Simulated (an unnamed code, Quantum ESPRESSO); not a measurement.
# Gate doping of 1T-SrClI, 1 layer, part 3 of 8

How rigid are the bands of 1T-SrClI, 1 layer under field-effect doping?

Quantum ESPRESSO 7.5; plane-wave DFT, PBE, GBRV ultrasoft pseudopotentials; geometry by the unnamed code with PAW datasets.

So far. Step 3 (Self-consistent run: neutral sheet, no gate): The run needed 18 iterations to bring the estimated error under 1e-07 Ry.

### 6. Band structure: neutral sheet, no gate

A bands run reads the converged density and follows the path given under K_POINTS.

The input, g0.bands.in:

```
&control
  prefix = 'g0.bands'
  outdir = './out'
  pseudo_dir = './pseudo'
  calculation = 'bands'
  tefield = .true.
  dipfield = .true.
/
&system
  ibrav = 0
  nat = 3
  ntyp = 3
  ecutwfc = 40
  ecutrho = 200
  occupations = 'smearing'
  smearing = 'fd'
  degauss = 0.004
  edir = 3
  emaxpos = 0.214055
  eopreg = 0.01
  eamp = 0.0
  nbnd = 18
/
&electrons
  conv_thr = 1e-07
  mixing_beta = 0.4
  electron_maxstep = 120
  mixing_mode = 'local-TF'
/
ATOMIC_SPECIES
  I   126.9045  i_pbe_v1.uspp.F.UPF
  Sr  87.6200  sr_pbe_v1.uspp.F.UPF
  Cl  35.4500  cl_pbe_v1.4.uspp.F.UPF
CELL_PARAMETERS angstrom
  4.61055372441947 -0.00000000000000 0.00000000000000
  -2.30527686220973 3.99285665086021 0.00000000000000
  0.00000000000000 0.00000000000000 25.65747810350000
ATOMIC_POSITIONS crystal
  I   0.666666666667 0.333333333333 0.437412918899
  Sr  0.000000000000 0.000000000000 0.512189581637
  Cl  0.333333333333 0.666666666667 0.562531502064
K_POINTS crystal_b
4
  0.0000000000 0.0000000000 0.0000000000 14
  0.5000000000 0.0000000000 0.0000000000 14
  0.3333333333 0.3333333333 0.0000000000 14
  0.0000000000 0.0000000000 0.0000000000 1
```

Run with:

```sh
cp -r out/g0.save out/g0.bands.save
cp out/g0.xml out/g0.bands.xml
OMP_NUM_THREADS=1 mpirun -n 4 pw.x -nk 4 -in g0.bands.in > g0.bands.out
```

The log of the run:

```text
[banner, memory and clock lines left out]
Program PWSCF v.7.5 starts

          URL

     Presently no symmetry can be used with electric field

     Atomic positions and unit cell read from directory:
     ./out/g0.bands.save/

     G-vector sticks info

     bravais-lattice index     =            0
     lattice parameter (alat)  =       8.7127  a.u.
     unit-cell volume          =    3187.4793 (a.u.)^3
     number of atoms/cell      =            3
     number of atomic types    =            3
     number of electrons       =        24.00
     number of Kohn-Sham states=           18
     kinetic-energy cutoff     =      40.0000  Ry
     charge density cutoff     =     200.0000  Ry
     Exchange-correlation=  SLA  PW   PBX  PBC
                           (   1   4   3   4   0   0   0)

     celldm(1)=   8.712684  celldm(2)=   0.000000  celldm(3)=   0.000000
     celldm(4)=   0.000000  celldm(5)=   0.000000  celldm(6)=   0.000000

     crystal axes: (cart. coord. in units of alat)
               a(1) = (   1.000000  -0.000000   0.000000 )
               a(2) = (  -0.500000   0.866025   0.000000 )
               a(3) = (   0.000000   0.000000   5.564945 )

     reciprocal axes: (cart. coord. in units 2 pi/alat)
               b(1) = (  1.000000  0.577350 -0.000000 )
               b(2) = (  0.000000  1.154701 -0.000000 )
               b(3) = ( -0.000000 -0.000000  0.179696 )

     PseudoPot. # 1 for I  read from file:
     ./pseudo/i_pbe_v1.uspp.F.UPF
     Pseudo is Ultrasoft + core correction, Zval =  7.0
     Generated by new atomic code, or converted to UPF format
     Using radial grid of  893 points,  6 beta functions with:
                l(1) =   0
                l(2) =   0
                l(3) =   1
                l(4) =   1
                l(5) =   2
                l(6) =   2
     Q(r) pseudized with  8 coefficients,  rinner =    1.500   1.500   1.500
                                                       1.500   1.500

     PseudoPot. # 2 for Sr read from file:
     ./pseudo/sr_pbe_v1.uspp.F.UPF
     Pseudo is Ultrasoft + core correction, Zval = 10.0
     Generated by new atomic code, or converted to UPF format
     Using radial grid of  883 points,  6 beta functions with:
                l(1) =   0
                l(2) =   0
                l(3) =   1
                l(4) =   1
                l(5) =   2
                l(6) =   2
     Q(r) pseudized with  6 coefficients,  rinner =    1.400   1.400   1.400
                                                       1.400   1.400

     PseudoPot. # 3 for Cl read from file:
     ./pseudo/cl_pbe_v1.4.uspp.F.UPF
     Pseudo is Ultrasoft + core correction, Zval =  7.0
     Generated by new atomic code, or converted to UPF format
     Using radial grid of  909 points,  6 beta functions with:
                l(1) =   0
                l(2) =   0
                l(3) =   1
                l(4) =   1
                l(5) =   2
                l(6) =   2
     Q(r) pseudized with  8 coefficients,  rinner =    1.300   1.300   1.300
                                                       1.300   1.300

     atomic species   valence    mass     pseudopotential
     I                 7.00   126.90450     I ( 1.00)
     Sr               10.00    87.62000     Sr( 1.00)
     Cl                7.00    35.45000     Cl( 1.00)

     No symmetry found

   Cartesian axes

     site n.     atom                  positions (alat units)
         1        I      tau(   1) = (   0.5000000   0.2886751   2.4341789  )
         2        Sr     tau(   2) = (   0.0000000   0.0000000   2.8503069  )
         3        Cl     tau(   3) = (  -0.0000000   0.5773503   3.1304569  )

     number of k points=    43  Fermi-Dirac smearing, width (Ry)=  0.0040
                       cart. coord. in units 2pi/alat
        k(    1) = (   0.0000000   0.0000000   0.0000000), wk =   0.0465116
        k(    2) = (   0.0357143   0.0206197   0.0000000), wk =   0.0465116
        k(    3) = (   0.0714286   0.0412393   0.0000000), wk =   0.0465116
        k(    4) = (   0.1071429   0.0618590   0.0000000), wk =   0.0465116
        k(    5) = (   0.1428571   0.0824786   0.0000000), wk =   0.0465116
        k(    6) = (   0.1785714   0.1030983   0.0000000), wk =   0.0465116
        k(    7) = (   0.2142857   0.1237179   0.0000000), wk =   0.0465116
        k(    8) = (   0.2500000   0.1443376   0.0000000), wk =   0.0465116
        k(    9) = (   0.2857143   0.1649572   0.0000000), wk =   0.0465116
        k(   10) = (   0.3214286   0.1855769   0.0000000), wk =   0.0465116
        k(   11) = (   0.3571429   0.2061965   0.0000000), wk =   0.0465116
        k(   12) = (   0.3928571   0.2268162   0.0000000), wk =   0.0465116
        k(   13) = (   0.4285714   0.2474358   0.0000000), wk =   0.0465116
        k(   14) = (   0.4642857   0.2680555   0.0000000), wk =   0.0465116
        k(   15) = (   0.5000000   0.2886751   0.0000000), wk =   0.0465116
        k(   16) = (   0.4880952   0.3092948   0.0000000), wk =   0.0465116
        k(   17) = (   0.4761905   0.3299144   0.0000000), wk =   0.0465116
        k(   18) = (   0.4642857   0.3505341   0.0000000), wk =   0.0465116
        k(   19) = (   0.4523810   0.3711537   0.0000000), wk =   0.0465116
        k(   20) = (   0.4404762   0.3917734   0.0000000), wk =   0.0465116
        k(   21) = (   0.4285714   0.4123930   0.0000000), wk =   0.0465116
        k(   22) = (   0.4166667   0.4330127   0.0000000), wk =   0.0465116
        k(   23) = (   0.4047619   0.4536324   0.0000000), wk =   0.0465116
        k(   24) = (   0.3928571   0.4742520   0.0000000), wk =   0.0465116
        k(   25) = (   0.3809524   0.4948717   0.0000000), wk =   0.0465116
        k(   26) = (   0.3690476   0.5154913   0.0000000), wk =   0.0465116
        k(   27) = (   0.3571429   0.5361110   0.0000000), wk =   0.0465116
        k(   28) = (   0.3452381   0.5567306   0.0000000), wk =   0.0465116
        k(   29) = (   0.3333333   0.5773503   0.0000000), wk =   0.0465116
        k(   30) = (   0.3095238   0.5361110   0.0000000), wk =   0.0465116
        k(   31) = (   0.2857143   0.4948717   0.0000000), wk =   0.0465116
        k(   32) = (   0.2619048   0.4536324   0.0000000), wk =   0.0465116
        k(   33) = (   0.2380952   0.4123930   0.0000000), wk =   0.0465116
        k(   34) = (   0.2142857   0.3711537   0.0000000), wk =   0.0465116
        k(   35) = (   0.1904762   0.3299144   0.0000000), wk =   0.0465116
        k(   36) = (   0.1666667   0.2886751   0.0000000), wk =   0.0465116
        k(   37) = (   0.1428571   0.2474358   0.0000000), wk =   0.0465116
        k(   38) = (   0.1190476   0.2061965   0.0000000), wk =   0.0465116
[...]
2.1638   2.3992

          k = 0.3214 0.1856 0.0000 ( 13619 PWs)   bands (ev):

   -38.0258 -20.1942 -20.0818 -20.0237 -17.7896 -14.6621  -6.7056  -6.3514
    -6.2716  -5.1625  -4.7095  -4.4824   0.4318   1.3339   1.8002   2.0029
     2.2575   2.5986

          k = 0.3571 0.2062 0.0000 ( 13611 PWs)   bands (ev):

   -38.0254 -20.2107 -20.0780 -20.0260 -17.7788 -14.6473  -6.7425  -6.3459
    -6.2498  -5.2308  -4.7205  -4.5112   0.3843   1.4884   1.8850   2.1473
     2.3062   2.8146

          k = 0.3929 0.2268 0.0000 ( 13631 PWs)   bands (ev):

   -38.0251 -20.2249 -20.0740 -20.0280 -17.7703 -14.6347  -6.7751  -6.3415
    -6.2316  -5.2820  -4.7312  -4.5346   0.3446   1.6228   1.9873   2.2823
     2.3244   2.9815

          k = 0.4286 0.2474 0.0000 ( 13632 PWs)   bands (ev):

   -38.0248 -20.2358 -20.0707 -20.0294 -17.7641 -14.6250  -6.8007  -6.3382
    -6.2177  -5.3174  -4.7400  -4.5518   0.3149   1.7195   2.0938   2.3410
     2.3984   2.9946

          k = 0.4643 0.2681 0.0000 ( 13648 PWs)   bands (ev):

   -38.0246 -20.2426 -20.0686 -20.0304 -17.7604 -14.6188  -6.8172  -6.3363
    -6.2088  -5.3381  -4.7458  -4.5623   0.2966   1.7738   2.1680   2.3761
     2.4811   2.9942

          k = 0.5000 0.2887 0.0000 ( 13644 PWs)   bands (ev):

   -38.0246 -20.2449 -20.0678 -20.0307 -17.7592 -14.6167  -6.8229  -6.3356
    -6.2057  -5.3450  -4.7478  -4.5658   0.2905   1.7906   2.1909   2.4002
     2.5119   2.9916

          k = 0.4881 0.3093 0.0000 ( 13656 PWs)   bands (ev):

   -38.0246 -20.2445 -20.0678 -20.0314 -17.7589 -14.6166  -6.8211  -6.3377
    -6.2051  -5.3435  -4.7484  -4.5709   0.2988   1.7846   2.1789   2.3972
     2.5397   2.9633

          k = 0.4762 0.3299 0.0000 ( 13650 PWs)   bands (ev):

   -38.0246 -20.2434 -20.0677 -20.0335 -17.7581 -14.6160  -6.8159  -6.3439
    -6.2034  -5.3391  -4.7503  -4.5856   0.3235   1.7665   2.1497   2.4035
     2.5984   2.9215

          k = 0.4643 0.3505 0.0000 ( 13644 PWs)   bands (ev):

   -38.0245 -20.2417 -20.0675 -20.0368 -17.7568 -14.6151  -6.8073  -6.3537
    -6.2009  -5.3320  -4.7537  -4.6090   0.3633   1.7372   2.1154   2.4277
     2.6561   2.8891

          k = 0.4524 0.3712 0.0000 ( 13622 PWs)   bands (ev):

   -38.0245 -20.2393 -20.0672 -20.0414 -17.7551 -14.6139  -6.7955  -6.3668
    -6.1979  -5.3221  -4.7593  -4.6392   0.4166   1.6989   2.0826   2.4689
     2.6848   2.8841

          k = 0.4405 0.3918 0.0000 ( 13634 PWs)   bands (ev):

   -38.0244 -20.2364 -20.0669 -20.0469 -17.7531 -14.6124  -6.7808  -6.3824
    -6.1946  -5.3098  -4.7684  -4.6731   0.4812   1.6548   2.0523   2.5255
     2.6732   2.9126

          k = 0.4286 0.4124 0.0000 ( 13630 PWs)   bands (ev):

   -38.0244 -20.2331 -20.0666 -20.0532 -17.7508 -14.6107  -6.7636  -6.4004
    -6.1913  -5.2952  -4.7846  -4.7053   0.5547   1.6079   2.0230   2.5956
     2.6419   2.9544

          k = 0.4167 0.4330 0.0000 ( 13622 PWs)   bands (ev):

   -38.0243 -20.2295 -20.0663 -20.0600 -17.7484 -14.6089  -6.7442  -6.4201
    -6.1882  -5.2786  -4.8126  -4.7291   0.6343   1.5603   1.9932   2.6064
     2.6782   2.9963

          k = 0.4048 0.4536 0.0000 ( 13624 PWs)   bands (ev):

   -38.0243 -20.2258 -20.0670 -20.0658 -17.7460 -14.6070  -6.7232  -6.4414
    -6.1852  -5.2601  -4.8512  -4.7438   0.7176   1.5132   1.9618   2.5757
     2.7684   3.0357

          k = 0.3929 0.4743 0.0000 ( 13624 PWs)   bands (ev):

   -38.0242 -20.2222 -20.0736 -20.0655 -17.7437 -14.6050  -6.7009  -6.4638
    -6.1824  -5.2399  -4.8946  -4.7534   0.8019   1.4672   1.9286   2.5522
     2.8624   3.0734

          k = 0.3810 0.4949 0.0000 ( 13641 PWs)   bands (ev):

   -38.0241 -20.2188 -20.0798 -20.0652 -17.7417 -14.6032  -6.6779  -6.4869
    -6.1799  -5.2183  -4.9385  -4.7603   0.8840   1.4231   1.8944   2.5371
     2.9534   3.1105

          k = 0.3690 0.5155 0.0000 ( 13643 PWs)   bands (ev):

   -38.0241 -20.2161 -20.0849 -20.0649 -17.7399 -14.6016  -6.6547  -6.5102
    -6.1778  -5.1957  -4.9801  -4.7656   0.9602   1.3823   1.8611   2.5298
     3.0325   3.1476

          k = 0.3571 0.5361 0.0000 ( 13621 PWs)   bands (ev):

   -38.0241 -20.2140 -20.0888 -20.0647 -17.7386 -14.6004  -6.6321  -6.5331
    -6.1761  -5.1731  -5.0172  -4.7695   1.0247   1.3478   1.8317   2.5283
     3.0922   3.1821

          k = 0.3452 0.5567 0.0000 ( 13619 PWs)   bands (ev):

   -38.0240 -20.2128 -20.0912 -20.0646 -17.7378 -14.5995  -6.6116  -6.5539
    -6.1750  -5.1532  -5.0462  -4.7718   1.0687   1.3250   1.8106   2.5295
     3.1312   3.2048

          k = 0.3333 0.5774 0.0000 ( 13605 PWs)   bands (ev):

   -38.0240 -20.2125 -20.0920 -20.0645 -17.7375 -14.5992  -6.6006  -6.5650
    -6.1746  -5.1441  -5.0584  -4.7726   1.0836   1.3180   1.8025   2.5305
     3.1473   3.2102

          k = 0.3095 0.5361 0.0000 ( 13605 PWs)   bands (ev):

   -38.0241 -20.2134 -20.0893 -20.0646 -17.7387 -14.6006  -6.6276  -6.5368
    -6.1765  -5.1690  -5.0206  -4.7694   1.0449   1.3216   1.8367   2.5246
     3.0598   3.2121

          k = 0.2857 0.4949 0.0000 ( 13611 PWs)   bands (ev):

   -38.0242 -20.2145 -20.0833 -20.0645 -17.7425 -14.6053  -6.6580  -6.5007
    -6.1830  -5.1989  -4.9518  -4.7603   0.9767   1.3014   1.9080   2.5125
     2.8664   3.1768

          k = 0.2619 0.4536 0.0000 ( 13587 PWs)   bands (ev):

   -38.0244 -20.2132 -20.0785 -20.0618 -17.7490 -14.6135  -6.6777  -6.4689
    -6.1945  -5.2131  -4.8729  -4.7465   0.9104   1.2661   1.9347   2.5056
     2.6589   3.0906

          k = 0.2381 0.4124 0.0000 ( 13595 PWs)   bands (ev):

   -38.0248 -20.2081 -20.0784 -20.0546 -17.7580 -14.6253  -6.6844  -6.4424
    -6.2108  -5.2075  -4.7894  -4.7296   0.8549   1.2310   1.8590   2.4769
     2.4831   3.0104

          k = 0.2143 0.3712 0.0000 ( 13607 PWs)   bands (ev):

   -38.0252 -20.1987 -20.0811 -20.0456 -17.7696 -14.6403  -6.6786  -6.4219
    -6.2315  -5.1793  -4.7195  -4.6970   0.8127   1.1995   1.7009   2.3118
     2.4154   2.8795

          k = 0.1905 0.3299 0.0000 ( 13595 PWs)   bands (ev):

   -38.0257 -20.1856 -20.0842 -20.0369 -17.7836 -14.6577  -6.6616  -6.4075
    -6.2559  -5.1263  -4.7013  -4.6156   0.7837   1.1604   1.5246   2.1237
     2.3493   2.6337

          k = 0.1667 0.2887 0.0000 ( 13605 PWs)   bands (ev):

   -38.0263 -20.1710 -20.0855 -20.0291 -17.7995 -14.6764  -6.6359  -6.3991
    -6.2836  -5.0481  -4.6893  -4.5347   0.7651   1.0814   1.3960   1.9455
     2.2590   2.4050

          k = 0.1429 0.2474 0.0000 ( 13623 PWs)   bands (ev):

   -38.0268 -20.1586 -20.0821 -20.0225 -17.8170 -14.6953  -6.6040  -6.3960
    -6.3136  -4.9505  -4.6782  -4.4597   0.7457   0.9570   1.3381   1.8014
     2.1161   2.2012

          k = 0.1190 0.2062 0.0000 ( 13615 PWs)   bands (ev):

   -38.0274 -20.1522 -20.0711 -20.0172 -17.8353 -14.7132  -6.5687  -6.3974
    -6.3437  -4.8551  -4.6519  -4.3928   0.6778   0.8721   1.3077   1.7021
     1.9268   2.0247

          k = 0.0952 0.1650 0.0000 ( 13623 PWs)   bands (ev):

   -38.0280 -20.1517 -20.0541 -20.0129 -17.8531 -14.7291  -6.5338  -6.4026
    -6.3699  -4.8068  -4.5739  -4.3359   0.5405   0.8729   1.2744   1.6347
     1.7328   1.8824

          k = 0.0714 0.1237 0.0000 ( 13609 PWs)   bands (ev):

   -38.0284 -20.1541 -20.0358 -20.0098 -17.8692 -14.7422  -6.5051  -6.4101
    -6.3869  -4.8055  -4.4553  -4.2904   0.3912   0.9137   1.2294   1.5142
     1.6430   1.7719

          k = 0.0476 0.0825 0.0000 ( 13595 PWs)   bands (ev):

   -38.0288 -20.1570 -20.0201 -20.0076 -17.8821 -14.7519  -6.4907  -6.4114
    -6.3954  -4.8193  -4.3409  -4.2574   0.2592   0.9777   1.1741   1.3829
     1.6183   1.6929

          k = 0.0238 0.0412 0.0000 ( 13617 PWs)   bands (ev):

   -38.0290 -20.1591 -20.0096 -20.0064 -17.8905 -14.7579  -6.4896  -6.4048
    -6.3996  -4.8325  -4.2599  -4.2374   0.1668   1.0547   1.1257   1.2832
     1.5995   1.6488

          k = 0.0000 0.0000 0.0000 ( 13591 PWs)   bands (ev):

   -38.0291 -20.1599 -20.0059 -20.0059 -17.8934 -14.7599  -6.4907  -6.4009
    -6.4009  -4.8377  -4.2307  -4.2307   0.1333   1.1067   1.1067   1.2276
     1.5900   1.6363

     XML data file, pseudopotentials, collected wavefunctions

[key lines of the parts left out:]
Dipole field          0.0005 Ry au,
```

Read from the output:

* conduction bottom, on the run's zero: 0.1333 eV
* gap by band count: 4.364 eV

Band numbers count within the set of bands kept for display. The electronic bands at the labelled points (eV, zero at the highest filled level of the SCF mesh; v1 is the highest filled band, c1 the lowest empty one):

```csv
point,v4,v3,v2,v1,c1,c2,c3,c4
Γ,-2.17,-0.61,0.00,0.00,4.36,5.34,5.34,5.46
halfway,-2.09,-0.75,-0.46,-0.18,4.76,5.27,5.91,5.94
M,-1.97,-1.11,-0.52,-0.33,4.52,6.02,6.42,6.63
halfway,-1.96,-1.05,-0.58,-0.50,4.87,5.79,6.22,6.84
K,-1.94,-0.91,-0.83,-0.54,5.31,5.55,6.03,6.76
halfway,-2.05,-0.82,-0.46,-0.30,5.00,5.31,5.63,6.18
Γ,-2.17,-0.61,0.00,0.00,4.36,5.34,5.34,5.46
```

Along this path the valence top lies at Γ and the conduction bottom at Γ.

[end of part 3 of 8]

[Logs are printed without paths, hosts, clocks, repeated set-up lines and the standing remarks that a program may print on its own settings, such as how far it seeks lower states.]

[Hosts, paths, dates, database ids (printed as entryN), source tags and the programs' standing remarks are cut or masked in the printed files.]

[Maps of the electrostatic potential energy from the unnamed code leave out the sawtooth potential of an applied field or a dipole correction, so their vacuum need not be flat; planar profiles and work functions include it.]
